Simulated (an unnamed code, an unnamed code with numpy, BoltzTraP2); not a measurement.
# Strain and the band edges of ZrC (invented, zincblende type), part 2 of 2

What does a small strain do to the gap and valleys of ZrC (invented, zincblende type)? The cell was relaxed beforehand at this level; its volume lies 28.1 % under that of the starting entry.

unnamed code; DFT PBE, scalar-relativistic, plane waves, PAW.

So far. Step 6 (Strained cell: along z, +0.5 %): At this level the gap is 0.47 eV on the k-mesh of the self-consistent run, which can miss the band edges. Step 7 (Strained cell: along z, -0.5 %): The run ends at a pressure of 0.74 GPa.

## 8. Strained cell: shear along [111], +0.5 %

A shear along [111] gives the trigonal potential and C44. The ions follow it, since the sublattices can shift against each other.

The cell differs from the one that the last finished run ended in (a 3.591 → 3.618 Å, b 3.591 → 3.618 Å, c 3.600 → 3.618 Å, α 59.9 → 59.3°, β 59.9 → 59.3°, γ 60.2 → 59.3°).

input.yaml

```yaml
crystal:
  lattice:
    - [0.025452754, 2.5580017741, 2.5580017741]
    - [2.5580017741, 0.025452754, 2.5580017741]
    - [2.5580017741, 2.5580017741, 0.025452754]
  atoms:
    - { symbol: Zr, position: [0.0, 0.0, 0.0] }
    - { symbol: C, position: [0.75, 0.75, 0.75] }
kpoints:
  mp_grid: { grid: [10, 10, 10] }
hamiltonian:
  xc: pbe
scf:
  occupations: { method: gaussian, width: 0.01 }
  n_extra_bands: 7
output:
  forces: true
  stress: true
  eigenvalues: true
  eigenstates:
    kpoints:
      - [0.0, -0.407019189, 0.407019189]
      - [-0.407019189, 0.0, 0.407019189]
      - [-0.407019189, 0.407019189, 0.0]
      - [-0.407019189, 0.185961622, -0.407019189]
      - [-0.407019189, -0.407019189, 0.185961622]
      - [0.185961622, -0.407019189, -0.407019189]
      - [-0.088805063, -0.44176808, 0.352963017]
      - [-0.44176808, -0.088805063, 0.352963017]
      - [-0.088805063, 0.352963017, -0.44176808]
      - [-0.44176808, 0.352963017, -0.088805063]
      - [0.352963017, -0.088805063, -0.44176808]
      - [0.352963017, -0.44176808, -0.088805063]
      - [0.0, 0.416898912, 0.416898912]
      - [0.416898912, 0.0, 0.416898912]
      - [0.416898912, 0.416898912, 0.0]
      - [0.0, 0.5, 0.5]
      - [0.5, 0.0, 0.5]
      - [0.5, 0.5, 0.0]
  write_potential: true
  volumetric_format: npy
relax:
  adjacent_minimum: "off"
  f_tol: 0.002
  max_steps: 30
```

Launch:

```console
dft run input.yaml --threads 2 --pin off --max-ram 5120MiB --backend cpu --events-out ev --progress --plain --runs-dir out
```

Numbers of over 12 decimals in the logs are rounded to 6 here.

The log of the run:

```text
[...]
k-point 115: bands = [... 4 lower, 2.0929, 8.3130, 9.0512, 9.0512, 14.3834, 14.4212, 14.4212, 17.2545, ... 3 higher]
--- Relaxed structure (3 steps of the walk, 3 accepted, 0 SCFs on fresh bases) ---
  F+E_penalty+E_count = -4435.25863341 eV   max|allowed force component| = 2.285e-4 eV/Å
  atoms:
    - { symbol: Zr, position: [-0.000773569, -0.000773569, -0.000773569] }
    - { symbol: C, position: [0.750774, 0.750774, 0.750774] }
[key lines of the parts left out:]
SCF converged after 6 iterations
Free energy (F): -4435.258633 eV
Fermi energy:    10.956938 eV
P = ⅓ Tr σ = -0.0050 GPa (-0.050 kbar)
```

The job ended after 8 s (2 threads of Arm Neoverse V2, shared host; peak memory 0.37 GiB).

From the run's Fermi level; bands 1 to 8 are filled. Levels at the listed points:

| k1 | k2 | k3 | band 6 (eV) | band 7 (eV) | band 8 (eV) | band 9 (eV) | band 10 (eV) | band 11 (eV) |
| --- | --- | --- | --- | --- | --- | --- | --- | --- |
| 0 | -0.407 | 0.407 | -3.488 | -0.6096 | -0.4761 | 0.2323 | 3.494 | 3.809 |
| -0.407 | 0 | 0.407 | -3.488 | -0.6096 | -0.4761 | 0.2323 | 3.494 | 3.809 |
| -0.407 | 0.407 | 0 | -3.488 | -0.6096 | -0.4761 | 0.2323 | 3.494 | 3.809 |
| -0.407 | 0.186 | -0.407 | -3.495 | -0.5697 | -0.5245 | 0.2357 | 3.539 | 3.788 |
| -0.407 | -0.407 | 0.186 | -3.495 | -0.5697 | -0.5245 | 0.2357 | 3.539 | 3.788 |
| 0.186 | -0.407 | -0.407 | -3.495 | -0.5697 | -0.5245 | 0.2357 | 3.539 | 3.788 |
| -0.0888 | -0.4418 | 0.353 | -3.321 | -0.993 | -0.3277 | 0.2295 | 3.14 | 4.072 |
| -0.4418 | -0.0888 | 0.353 | -3.321 | -0.993 | -0.3277 | 0.2295 | 3.14 | 4.072 |
| -0.0888 | 0.353 | -0.4418 | -3.321 | -0.993 | -0.3277 | 0.2295 | 3.14 | 4.072 |
| -0.4418 | 0.353 | -0.0888 | -3.321 | -0.993 | -0.3277 | 0.2295 | 3.14 | 4.072 |
| 0.353 | -0.0888 | -0.4418 | -3.321 | -0.993 | -0.3277 | 0.2295 | 3.14 | 4.072 |
| 0.353 | -0.4418 | -0.0888 | -3.321 | -0.993 | -0.3277 | 0.2295 | 3.14 | 4.072 |
| 0 | 0.4169 | 0.4169 | -3.873 | -0.5252 | -0.49 | 0.3603 | 4.084 | 4.784 |
| 0.4169 | 0 | 0.4169 | -3.873 | -0.5252 | -0.49 | 0.3603 | 4.084 | 4.784 |
| 0.4169 | 0.4169 | 0 | -3.873 | -0.5252 | -0.49 | 0.3603 | 4.084 | 4.784 |
| 0 | 0.5 | 0.5 | -3.892 | -0.2723 | -0.2384 | 0.3917 | 4.198 | 4.348 |
| 0.5 | 0 | 0.5 | -3.892 | -0.2723 | -0.2384 | 0.3917 | 4.198 | 4.348 |
| 0.5 | 0.5 | 0 | -3.892 | -0.2723 | -0.2384 | 0.3917 | 4.198 | 4.348 |

The relaxation ends 0.5 meV an atom lower, with a largest force component of 2.3e-4 eV/Å.

## 9. Strained cell: shear along [111], -0.5 %

The opposite sign, so that central differences cancel the even orders.

The cell differs from the one that the last finished run ended in (a 3.618 → 3.582 Å, b 3.618 → 3.582 Å, c 3.618 → 3.582 Å, α 59.3 → 60.7°, β 59.3 → 60.7°, γ 59.3 → 60.7°).

input.yaml, as its differences from that of step 8:

```diff
@@ -2,5 +2,5 @@
   lattice:
-    - [0.025452754, 2.5580017741, 2.5580017741]
-    - [2.5580017741, 0.025452754, 2.5580017741]
-    - [2.5580017741, 2.5580017741, 0.025452754]
+    - [-0.025452754, 2.5325490201, 2.5325490201]
+    - [2.5325490201, -0.025452754, 2.5325490201]
+    - [2.5325490201, 2.5325490201, -0.025452754]
   atoms:
```

The log of the run:

```text
[...]
Crystal: 2 atoms, lattice volume = 32.976 Å³
Basis set: ecut = 420 eV, 633 PW (Γ), exchange–correlation on 48×48×48 points (8 copies of the dense FFT grid, shifted against one another)
Bands: 15, of which v1, the nominal top of the filled ones, is band 8 counted from 1 (7 counted from 0)
Symmetry: 6 space group operations
[...]
k-point 115: bands = [... 4 lower, 2.0959, 8.4646, 8.9822, 8.9822, 14.3773, 14.4699, 14.4699, 17.2951, ... 3 higher]
--- Relaxed structure (3 steps of the walk, 3 accepted, 0 SCFs on fresh bases) ---
  F+E_penalty+E_count = -4435.25870917 eV   max|allowed force component| = 2.962e-4 eV/Å
  atoms:
    - { symbol: Zr, position: [0.000822061, 0.000822061, 0.000822061] }
    - { symbol: C, position: [0.749178, 0.749178, 0.749178] }
[key lines of the parts left out:]
SCF converged after 6 iterations
Free energy (F): -4435.258709 eV
Fermi energy:    10.953742 eV
P = ⅓ Tr σ = -0.0065 GPa (-0.065 kbar)
```

The job ended after 7.8 s (2 threads; peak memory 0.37 GiB).

From the run's Fermi level; bands 1 to 8 are filled. Levels at the listed points:

| k1 | k2 | k3 | band 6 (eV) | band 7 (eV) | band 8 (eV) | band 9 (eV) | band 10 (eV) | band 11 (eV) |
| --- | --- | --- | --- | --- | --- | --- | --- | --- |
| 0 | -0.407 | 0.407 | -3.491 | -0.5816 | -0.5052 | 0.2374 | 3.525 | 3.809 |
| -0.407 | 0 | 0.407 | -3.491 | -0.5816 | -0.5052 | 0.2374 | 3.525 | 3.809 |
| -0.407 | 0.407 | 0 | -3.491 | -0.5816 | -0.5052 | 0.2374 | 3.525 | 3.809 |
| -0.407 | 0.186 | -0.407 | -3.485 | -0.5985 | -0.4826 | 0.2376 | 3.513 | 3.796 |
| -0.407 | -0.407 | 0.186 | -3.485 | -0.5985 | -0.4826 | 0.2376 | 3.513 | 3.796 |
| 0.186 | -0.407 | -0.407 | -3.485 | -0.5985 | -0.4826 | 0.2376 | 3.513 | 3.796 |
| -0.0888 | -0.4418 | 0.353 | -3.322 | -0.9895 | -0.3351 | 0.2384 | 3.151 | 4.084 |
| -0.4418 | -0.0888 | 0.353 | -3.322 | -0.9895 | -0.3351 | 0.2384 | 3.151 | 4.084 |
| -0.0888 | 0.353 | -0.4418 | -3.322 | -0.9895 | -0.3351 | 0.2384 | 3.151 | 4.084 |
| -0.4418 | 0.353 | -0.0888 | -3.322 | -0.9895 | -0.3351 | 0.2384 | 3.151 | 4.084 |
| 0.353 | -0.0888 | -0.4418 | -3.322 | -0.9895 | -0.3351 | 0.2384 | 3.151 | 4.084 |
| 0.353 | -0.4418 | -0.0888 | -3.322 | -0.9895 | -0.3351 | 0.2384 | 3.151 | 4.084 |
| 0 | 0.4169 | 0.4169 | -3.87 | -0.5194 | -0.4898 | 0.3638 | 4.087 | 4.789 |
| 0.4169 | 0 | 0.4169 | -3.87 | -0.5194 | -0.4898 | 0.3638 | 4.087 | 4.789 |
| 0.4169 | 0.4169 | 0 | -3.87 | -0.5194 | -0.4898 | 0.3638 | 4.087 | 4.789 |
| 0 | 0.5 | 0.5 | -3.888 | -0.2633 | -0.2417 | 0.3954 | 4.201 | 4.352 |
| 0.5 | 0 | 0.5 | -3.888 | -0.2633 | -0.2417 | 0.3954 | 4.201 | 4.352 |
| 0.5 | 0.5 | 0 | -3.888 | -0.2633 | -0.2417 | 0.3954 | 4.201 | 4.352 |

The relaxation ends 0.5 meV an atom lower, with a largest force component of 3.0e-4 eV/Å.

## 10. Deformation potentials

Levels of different cells share no zero. Differences between bands need none; single edges are taken against the potential at the nuclei and a deep semicore band.

This step: DFT PBE, scalar-relativistic, plane waves, PAW (unnamed code with numpy post-processing).

Numbers from this step:

| Property | Result |
| --- | --- |
| bulk modulus | 146.6 GPa |
| conduction volume potential | 3.916 eV, from the deepest semicore band |
| valence volume potential | 3.203 eV, from the deepest semicore band |
| C11 | 174.4 GPa |
| C12 | 132.6 GPa |
| C44 | 53.6 GPa |
| Ξu of the Δ valleys | -6.249 eV, Herring-Vogt Xi_u of that conduction valley |
| volume deformation potential of the gap | 0.712 eV, dE_gap/dlnV |
| pressure coefficient of the gap | -4.9 meV/GPa |

Central differences at +-0.005; hydro per unit volume strain; trig: xy = yz = xz; mean over a degenerate set; potential at the nuclei: smooth potential under a Gaussian of 0.2 Å, mean over atoms; neither reference gives absolute potentials. Deformation, by row:

| strain | band | point | kx (Å⁻¹) | ky (Å⁻¹) | kz (Å⁻¹) | dE/d(strain), from the electrostatic potential at the nuclei (eV) | the same from the deepest semicore band (eV) | lowest branch less the mean (eV) | highest branch less the mean (eV) |
| --- | --- | --- | --- | --- | --- | --- | --- | --- | --- |
| hydro | conduction | (0,-0.59,-0.41) | -1.234 | -0.23 | 0.23 | 3.746 | 4.068 | - | - |
| hydro | conduction | (0.09,-0.56,-0.35) | 1.234 | -0.363 | 0.144 | 3.593 | 3.916 | - | - |
| hydro | conduction | Γ-X 0.83 | 1.029 | 0 | 0 | 3.411 | 3.733 | - | - |
| hydro | valence | X | -1.234 | 0 | 0 | 2.881 | 3.203 | 0 | 0 |
| zz | conduction | (0,-0.59,-0.41) | -1.234 | -0.23 | 0.23 | 4.846 | 5.168 | - | - |
| zz | conduction | (0,-0.59,-0.41) | -0.23 | 0.23 | -1.234 | 1.552 | 1.874 | - | - |
| zz | conduction | (0.09,-0.56,-0.35) | 1.234 | -0.363 | 0.144 | 3.382 | 3.704 | - | - |
| zz | conduction | (0.09,-0.56,-0.35) | 1.234 | 0.144 | -0.363 | 6.158 | 6.48 | - | - |
| zz | conduction | (0.09,-0.56,-0.35) | -0.363 | 0.144 | 1.234 | 1.247 | 1.569 | - | - |
| zz | conduction | Γ-X 0.83 | 1.029 | 0 | 0 | 5.497 | 5.819 | - | - |
| zz | conduction | Γ-X 0.83 | 0 | 0 | 1.029 | -0.752 | -0.43 | - | - |
| zz | valence | X | -1.234 | 0 | 0 | 1.825 | 2.147 | -1.964 | 1.964 |
| zz | valence | X | 0 | 0 | -1.234 | 5.035 | 5.356 | 0 | 0 |
| trig | conduction | (0,-0.59,-0.41) | -1.234 | -0.23 | 0.23 | -0.2 | -0.194 | - | - |
| trig | conduction | (0,-0.59,-0.41) | 0.23 | -1.234 | 0.23 | 0.111 | 0.116 | - | - |
| trig | conduction | (0.09,-0.56,-0.35) | 1.234 | -0.363 | 0.144 | -0.576 | -0.571 | - | - |
| trig | conduction | Γ-X 0.83 | 1.029 | 0 | 0 | -0.037 | -0.032 | - | - |
| trig | valence | X | -1.234 | 0 | 0 | 0.024 | 0.03 | -2.773 | 2.773 |

One per cent more volume, by uniform scaling, moves the gap of 0.48 eV by +7 meV.

## 11. Outcome

| Item | Value |
| --- | --- |
| bulk modulus | 146.6 GPa |
| conduction volume potential | 3.916 eV, from the deepest semicore band |
| valence volume potential | 3.203 eV, from the deepest semicore band |
| C11 | 174.4 GPa |
| C12 | 132.6 GPa |
| C44 | 53.6 GPa |
| Ξu of the Δ valleys | -6.249 eV, Herring-Vogt Xi_u of that conduction valley |
| volume deformation potential of the gap | 0.712 eV, dE_gap/dlnV |
| pressure coefficient of the gap | -4.9 meV/GPa |

**Reading.** The gap changes by 0.71 eV per unit of uniform volume strain, and by -5 meV per GPa of hydrostatic pressure. Uniform shrinking of the cell narrows the gap. Strain of the matching symmetry splits the higher Γ–X valleys, which are nearly empty at low doping. Differences between bands need no reference. Shifts of a single edge depend on the reference, and neither one used here is absolute. Spin–orbit coupling is left out, which can shift and split bands of the heavier elements. The structure was built on a prototype and is not known to exist; its stability against other structures was not tested.

[Launcher and loader lines and one remark on files are left out of these logs.]

[Logs are printed without paths, hosts, clocks, repeated set-up lines and the standing remarks that a program may print on its own settings, such as how far it seeks lower states.]

[Hosts, paths, dates, database ids (printed as entryN), source tags and the programs' standing remarks are cut or masked in the printed files.]
